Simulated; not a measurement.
# Rock-salt TiC, an end member of the NbC–TiC series (64 atoms): cost and accuracy of settings, part 2 of 2

Aim: see how far forces, energy and pressure of rock-salt TiC, an end member of the NbC–TiC series (64 atoms) move when the settings change, and what each change costs. A setting counts as converged where the r.m.s. difference of forces stays under 1 % of the r.m.s. force.

Kohn-Sham DFT, PBE, PAW (set soft_2), plane waves.

So far. Step 4 (Functional LDA): Forces differ from the reference by 17 meV/Å r.m.s., 5.1 % of their size; the pressure by -13 GPa. Step 5 (Dispersion D3(BJ)): Forces differ from the reference by 0.49 meV/Å r.m.s., 0.14 % of their size; the pressure by -7.3 GPa.

## Step 6: Support functions low

The cell is solved in localised support functions. The level low gives here a grid of 48×48×48 points and a radius of 3.42 Å.

This step: Kohn-Sham DFT, PBE, PAW (set soft_2), localised support functions (low).

File input.yaml:

```yaml
crystal:
  lattice:
    - [8.656, 0.0, 0.0]
    - [0.0, 8.656, 0.0]
    - [0.0, 0.0, 8.656]
  atoms:
    [... the 64 atom lines of step 2 ...]
kpoints:
  mp_grid: { grid: [2, 2, 2] }
hamiltonian:
  xc: pbe
scf:
  occupations: { method: fermi_dirac, width: 0.05 }
  eigensolver: { kind: { support_functions: { accuracy: low } } }
  max_iter: 150
output:
  forces: true
  stress: true
```

Run with:

```bash
dft run input.yaml --threads 4 --pin off --max-ram 8192MiB --backend cpu --events-out ev --progress --plain --runs-dir out
```

Numbers of over 12 decimals in the logs are rounded to 6 here.

The log of the run:

```text
Warning: scf.eigensolver.kind.support_functions: disabling space-group detection — the functions' gradient is summed over unrotated k-points, so no spatial operation reduces the k-mesh or symmetrises the density; time reversal is kept, so that k and −k are solved as one point where they differ and the mesh holds both, and exact exchange and, on two spinor components, a DFT+U term hold to it where the run has them: [...]
settings of this run that can trade accuracy for cost: scf.eigensolver.kind.support_functions; scf.eigensolver.kind.support_functions.accuracy: low [...]
[...]
Crystal: 64 atoms, lattice volume = 648.562 Å³
Basis set: ecut = 420 eV, 12797 PW (Γ), exchange–correlation on 128×128×128 points (8 copies of the dense FFT grid, shifted against one another)
Bands: 308, of which v1, the nominal top of the filled ones, is band 256 counted from 1 (255 counted from 0)
Symmetry: 1 space group operations
k-points: 8
[...]
Eigensolver: Support functions (low, 48×48×48 points, laid for a spacing of at most 0.228497 Å, radius 3.424052 Å, 1 species' potentials softened for the grid, 2 wholly corrected for its errors in the mean over positions, 2 with the egg-box correction, energy correction by stochastic trace)
[...]
SCF iter   1: F=—  HF=-88093.147464 eV  |F-HF|=—  |Δ(HF+E_count)|=         —  Δρ=1.41e-1  dr2=1.70e2  ethr=1.00e-1
[...]
SCF iter   8: F=—  HF=-88072.942973 eV  |F-HF|=—  |Δ(HF+E_count)|=   6.14e-3  Δρ=3.58e-5  dr2=8.70e-6  ethr=5.57e-9  κ⁻¹=4.8e-7(r=6)
SCF iter   9: F=-88072.946890 eV  HF=-88072.946892 eV  |F-HF|=1.57e-6  |Δ(HF+E_count)|=   3.92e-3  Δρ=1.71e-5  dr2=1.95e-6  ethr=1.70e-9
SCF 1 converged in 9 iterations: F = -88072.969672 eV  dr2 = 1.95e-6
[...]
SCF converged after 9 iterations
Stability not checked: this state was not tested for a lower state beside it, because the mixer in use, unlike msr1, does not test its closes by its own steps (another_mixer; see scf.mixing.algorithm and scf.lower_state_search)
Free energy (F): -88072.969672 eV
[...]
Internal energy: -88072.814837 eV  (E = F + TS)
E sigma→0 (E₀):  -88072.892254 eV
Entropy (-TS):   -0.154836 eV (-2.419 meV/atom)
Fermi energy:    14.683183 eV
[...]
Σ components = -88072.969672   (vs F -88072.969672, Δ=0.00e0)
--- Forces (eV/Å), atoms counted from 1 ---
  atom   1  Ti    -0.12724782     0.29230545    -0.38505525
  atom   2  C     -0.29157867    -0.33383985     0.02414801
  atom   3  Ti     0.05482507    -0.04154057    -0.11079137
  atom   4  C     -0.42649582     0.03056832    -0.51665299
[...]
atom  64  C     -0.17105110     0.20846971    -0.51083688
  max |Σ_I F_I| component: 8.79e-3 eV/Å
--- Stress (GPa, compression-positive) ---
        1.036421      -0.028615       0.017447
       -0.028615       1.014580      -0.004398
        0.017447      -0.004398       0.942385
  P = ⅓ Tr σ = 0.9978 GPa (9.978 kbar)
--- Band table (eV; the first three rows and the last of 8) ---
[...]
guard bands above this table: 45 of the run's 308 bands (output.publish_guard_bands: true publishes all)
[...]
```

Wall time 96 s (4 threads of Arm Neoverse V2, shared host); peak memory 2.4 GiB.

The program notes that the band table was not solved further than the SCF left it and it switched symmetry off.

Keys that differ from the reference: support_functions.accuracy = "low" and scf.max_iter = 150.

Forces differ from the reference by 0.27 meV/Å r.m.s., 0.079 % of their size, well within a tolerance of 1 %; the energy by -2.6 meV/atom and the pressure by -0.051 GPa. It took 96 s and 9 cycles; the reference's time can't be set against it, since the two runs asked for unlike analyses. The two runs also began from different starting densities, which bears on cycles and time.

## Step 7: What each setting buys

Differences are against the plane-wave reference (Kohn-Sham DFT, PBE, PAW (set soft_2), plane waves), whose r.m.s. force component is 0.344 eV/Å. Energies are set beside the reference only for runs with its functional, potentials and electron count. The program adds a Pulay correction for the finite basis to its stress, so pressure follows the cutoff otherwise than in a code without one. Times are for 4 threads of Arm Neoverse V2, shared host. The reference's time includes the DOS, ELF and grids, which some other runs skip.

```csv
run,"Δ force, r.m.s. (meV/Å)",share of r.m.s. force (%),Δ energy (meV/atom),Δ pressure (GPa),cycles,time,host memory (GiB)
reference,-,-,-,-,6,65 s,4.6
cutoff 350 eV,1.45,0.421,18.2,0.172,7,48 s,3.9
functional LDA,17.4,5.05,-,-12.9,7,61 s,4.6
dispersion D3(BJ),0.492,0.143,-,-7.33,6,57 s,4.6
support functions low,0.273,0.0794,-2.64,-0.0508,9,96 s,2.4
```

## Step 8: What the reference run shows

The comparisons rest on this run, so its electronic structure is set out here.

Length of the force by element:

```csv
element,coordination,atoms,mean length of the force (eV/Å),spread,least,most
C,all,32,0.517,0.170,0.152,0.810
Ti,all,32,0.596,0.239,0.130,1.31
```

Löwdin charges by element (they lack the spilled electrons, 0.025 e an atom on average):

```csv
element,coordination,atoms,mean charge (e),spread,least,most
C,all,32,-0.788,0.0037,-0.795,-0.779
Ti,all,32,0.837,0.003,0.827,0.842
```

Density of states as counts of states in windows of 0.5 eV (from the Fermi level), total and the larger projections:

```csv
from (eV),to (eV),total,Ti d,C p,C s
-10,-9.5,21.5,5.4,0.3,13.9
-9.5,-9,18.9,3.3,0.2,14.1
-9,-8.5,1.0,0.0,0.0,0.9
-8.5,-6,0.0,0.0,0.0,0.0
-6,-5.5,1.0,0.3,0.5,0.0
-5.5,-5,5.8,1.9,2.8,0.3
-5,-4.5,6.3,1.9,3.4,0.0
-4.5,-4,21.5,6.8,11.5,0.8
-4,-3.5,14.2,4.0,8.4,0.4
-3.5,-3,21.3,6.2,13.8,0.1
-3,-2.5,40.5,18.4,20.6,0.5
-2.5,-2,22.8,11.4,10.8,0.1
-2,-1.5,40.1,18.0,20.8,0.5
-1.5,-1,9.0,5.4,3.4,0.1
-1,-0.5,2.2,1.7,0.4,0.0
-0.5,0,8.3,2.5,5.6,0.0
0,0.5,3.5,2.4,1.1,0.0
0.5,1,1.8,1.5,0.3,0.0
1,1.5,23.2,16.7,5.9,0.2
1.5,2,17.4,14.9,2.0,0.2
```

The curve was stored every 0.100 eV, coarse against its broadening of 0.08 eV, so these counts are rough.

Between -26 and -10 eV lie 23 more states.

The stored curve holds about 257 of the 512 electrons; the rest, give or take the few that broadening carries across the Fermi level, lie in deeper levels below its range.

The levels nearest the highest filled one (over half full), pooled over k-points and spins:

```csv
level less the highest filled one (eV),occupation
-0.011,1.97
-0.0079,1.97
-0.0075,1.97
-0.0072,1.97
-0.0015,1.96
0,1.96
0.204,0.937
0.206,0.918
0.207,0.905
0.212,0.861
0.215,0.824
0.219,0.789
```

Electrostatic potential energy in the ac plane at fractional y = 0.001, with atoms of Ti and C within 0.2 Å of it. With pseudopotentials it is smooth inside the atoms' cores, unlike the true potential.

Ten even steps from '_' (-53 eV) to '@' (15 eV), each cell a mean:
```
====##@@%%::..==@@%%**======##@@%%::..++@@%%**==
++**%%@@@@%%##%%@@@@##**++**%%@@@@##**%%@@@@##**
%%@@@@@@@@@@@@@@@@@@@@%%%%%%@@@@@@@@@@@@@@@@@@%%
%%@@@@@@%%##**##@@@@@@@@%%@@@@@@%%######@@@@@@@@
==##@@@@**====++##@@%%++--**@@@@**++==++##@@%%++
__==%%%%++======**@@##..__--%%%%++======**@@##..
..++@@%%**======##@@%%--..++@@%%**======##@@##::
##%%@@@@##**++**%%@@@@%%##%%@@@@##++++**%%@@@@##
@@@@@@@@@@%%%%@@@@@@@@@@@@@@@@@@@@%%%%%%@@@@@@@@
**##@@@@@@@@%%@@@@@@%%####%%@@@@@@@@%%@@@@@@%%##
==++##@@@@++==##@@@@**++==++##@@%%++--##@@@@**==
====##@@##..__--%%%%++======**@@##..__==%%%%++==
==++##@@%%::..==%%%%++======##@@##::..++@@%%++==
++**%%@@@@##**%%@@@@##++++**%%@@@@%%##%%@@@@##++
%%@@@@@@@@@@@@@@@@@@@@%%%%%%@@@@@@@@@@@@@@@@@@%%
%%@@@@@@%%####%%@@@@@@@@%%@@@@@@%%####%%@@@@@@@@
==##@@@@**====++%%@@%%++==##@@%%**====++%%@@@@**
__--%%%%++======##@@##..__==%%%%++======##@@##..
__==%%%%++====++##@@##::..++@@%%++====++##@@%%::
**%%@@@@##++++**%%@@@@####%%@@@@##++++**%%@@@@##
%%@@@@@@@@%%%%@@@@@@@@@@@@@@@@@@@@%%%%@@@@@@@@@@
**##@@@@@@@@%%@@@@@@%%##**##@@@@@@@@%%@@@@@@%%##
==++##@@@@++==##@@@@**++==++##@@%%++==##@@@@**==
====**@@##..__--%%%%++======**@@##..__--%%%%++==
```
Columns run along a (8.7 Å; values clipped at the 3rd and 97th percentile), rows up along c (8.7 Å). Atoms in or near the plane, at fractional coordinates: Ti at (0.00, 0.00), C at (0.25, 0.00), Ti at (0.25, 0.25), C at (0.00, 0.25), Ti at (0.00, 0.50), C at (0.25, 0.50), Ti at (0.25, 0.75), C at (0.00, 0.75), Ti at (0.50, 0.00), C at (0.75, 0.00), Ti at (0.75, 0.25), C at (0.50, 0.25), Ti at (0.50, 0.50), C at (0.75, 0.50) and more.

Valence density in the ac plane at fractional y = 0.001, with atoms of Ti and C within 0.2 Å of it. It is the smooth field of the valence electrons, not physical close to the nuclei.

Ten even steps from '_' (0.21 × 1e0 e/Å³) to '@' (9.72 × 1e0 e/Å³), each cell a mean:
```
%%==______......____..**%%++..____......____..**
::..__________________..::..__________________..
________________________________________________
____________..______________________..__________
..______..==**--______....______..==++::______..
....____::%%@@**..____......____::%%@@**..____..
....____..**%%==______......____::**%%++..____..
__________..::..__________________::--..________
________________________________________________
..______________________..______________________
++::______....______..==++::______....______..==
@@++..____......____::%%@@++..____......____--%%
%%==______......____::##%%==______......____::##
::..__________________::--..__________________::
________________________________________________
____________..______________________..__________
..______..==++::______....______..==++::______..
....____--%%@@++..____......____--%%@@++..____..
....____::##%%==______......____::##%%==______..
__________::--..__________________::::..________
________________________________________________
..______________________..______________________
**--______....______..==**--______....______..==
@@**..____......____::%%@@**..____......____::%%
```
Columns run along a (8.7 Å), rows up along c (8.7 Å). Atoms in or near the plane, at fractional coordinates: Ti at (0.00, 0.00), C at (0.25, 0.00), Ti at (0.25, 0.25), C at (0.00, 0.25), Ti at (0.00, 0.50), C at (0.25, 0.50), Ti at (0.25, 0.75), C at (0.00, 0.75), Ti at (0.50, 0.00), C at (0.75, 0.00), Ti at (0.75, 0.25), C at (0.50, 0.25), Ti at (0.50, 0.50), C at (0.75, 0.50) and more.

Mean Löwdin charges: C -0.79, Ti +0.84 e (they miss 0.31 % of the electrons, so they add up to more than the cell's charge). Just under the Fermi level the largest share is C p (71 % of the projected weight), just over it Ti d (68 % of the projected weight).

## Step 9: Distances and neighbours

These statistics describe the geometry on which the runs were made.

Density 4.91 g/cm³, 10.13 Å³ an atom.

g(r), total and by pair (bins of 0.2 Å):

```csv
r (Å),total,C-C,C-Ti,Ti-Ti
2.00,0.06,0.00,0.12,0.00
2.20,5.11,0.00,10.21,0.00
2.40,0.00,0.00,0.00,0.00
2.60,0.00,0.00,0.00,0.00
2.80,0.00,0.00,0.00,0.00
3.00,4.76,9.53,0.00,9.51
3.20,0.41,0.82,0.00,0.82
3.40,0.00,0.00,0.00,0.00
3.60,0.08,0.00,0.17,0.00
3.80,2.21,0.00,4.42,0.00
4.00,0.00,0.00,0.00,0.00
4.20,0.20,0.58,0.00,0.22
4.40,1.09,2.00,0.00,2.36
4.60,0.00,0.00,0.00,0.00
4.80,4.07,0.00,8.13,0.00
5.00,0.07,0.00,0.14,0.00
5.20,1.65,3.17,0.00,3.42
5.40,1.79,3.71,0.00,3.46
5.60,0.00,0.00,0.00,0.00
5.80,0.00,0.00,0.00,0.00
6.00,0.29,0.64,0.00,0.51
6.20,1.00,1.94,0.00,2.08
6.40,1.75,0.00,3.50,0.00
6.60,1.12,0.00,2.24,0.00
6.80,2.03,4.02,0.00,4.09
7.00,0.05,0.12,0.02,0.04
7.20,1.87,0.00,3.75,0.00
7.40,0.32,0.61,0.00,0.68
```

Bonds by pair of elements; cutoffs follow the first minimum of g(r), held within bounds set by covalent radii, and pairs that aren't listed don't count as bonded:

```csv
pair A-B,cutoff (Å),bonds,mean length (Å),spread (Å),shortest (Å),B about A,A about B
C-Ti,2.76,192,2.16,0.025,2.09,6,6
```

How many atoms have how many bonded neighbours:

```csv
element,mean,6
C,6,32
Ti,6,32
```

For some of the pairs, g(r) has its first main peak near 3.06 Å (C-C), 2.16 Å (C-Ti) and 3.06 Å (Ti-Ti). Counting bonds as in the table, all C atoms have 6 and all Ti atoms have 6 bonded neighbours.

Local excerpt of 13 atoms (numbers count through the whole input) about Ti15, picked at random; x, y, z are measured from there.

```csv
atom,x,y,z,distance (Å),bonds,Löwdin charge (e),Fx,Fy,Fz (eV/Å)
Ti15,0.00,0.00,0.00,0.00,6,0.84,-0.15,-0.20,0.47
C4,0.01,0.00,-2.11,2.11,6,-0.78,-0.43,0.03,-0.52
C26,-0.05,2.15,0.02,2.15,6,-0.79,0.70,0.20,-0.07
C48,2.15,0.02,0.01,2.15,6,-0.79,-0.03,-0.45,0.25
C10,0.01,-2.15,0.01,2.15,6,-0.79,-0.27,-0.26,0.24
C16,-2.18,-0.06,0.03,2.18,6,-0.79,0.08,0.79,-0.02
C12,0.00,0.01,2.21,2.21,6,-0.78,-0.22,-0.24,-0.30
Ti25,-2.14,2.15,0.03,3.03,6,0.84,-0.92,0.20,-0.18
Ti5,-0.03,-2.14,-2.15,3.03,6,0.84,0.22,-0.45,0.04
Ti57,2.14,2.16,0.02,3.04,6,0.84,0.48,0.04,0.17
Ti35,2.16,-0.05,-2.14,3.04,6,0.83,-0.15,0.71,-0.20
Ti41,2.15,-2.16,0.00,3.05,6,0.84,-0.21,-0.16,0.50
Ti3,-2.18,0.01,-2.13,3.05,6,0.84,0.05,-0.04,-0.11
```

The column of bonds counts only the pairs C-Ti within 2.76 Å; other neighbours, such as metal atoms beside each other in a compound, aren't counted, and periodic images can show an atom twice.

## Step 10: Summary of results

| Quantity | Value |
| --- | --- |
| free energy per atom | -1376.1375 eV/atom |
| density | 4.906 g/cm³ |
| pressure | 1.049 GPa |
| r.m.s. force component | 0.3436 eV/Å |
| wall time of the 5 DFT runs | 5.5 min |

What this shows: No finished run tests a higher cutoff or a denser k-mesh on its own, so convergence there is open, and in a cell without a clear gap sampling can be the largest error. Of the numerical variants, support functions low (0.079 %) and cutoff 350 eV (0.42 %) stay within 1 % of the reference. Among the changes of functional, dispersion, potentials or spin set against this reference, functional LDA moves the forces most, by 17 meV/Å r.m.s. (5.1 %). At 64 atoms the run with support functions low takes roughly 1.5 times the time of plane waves (whose run also made extra analyses, so the like-for-like ratio is larger), in 9 SCF cycles against 6. Differences between support functions and plane waves include what basis error the plane-wave run still has.

Levels near the Fermi energy are neither full nor empty under the smearing, so no gap is quoted. Counting bonds as in the table, all C atoms have 6 and all Ti atoms have 6 bonded neighbours.

Caveats: The geometry was built by rule, was displaced at random and isn't relaxed at this level: its force components are 0.34 eV/Å r.m.s.

[Logs are printed without paths, hosts, clocks, repeated set-up lines and the standing remarks that a program may print on its own settings, such as how far it seeks lower states.]

[Hosts, paths, dates, database ids (printed as entryN), source tags and the programs' standing remarks are cut or masked in the printed files.]
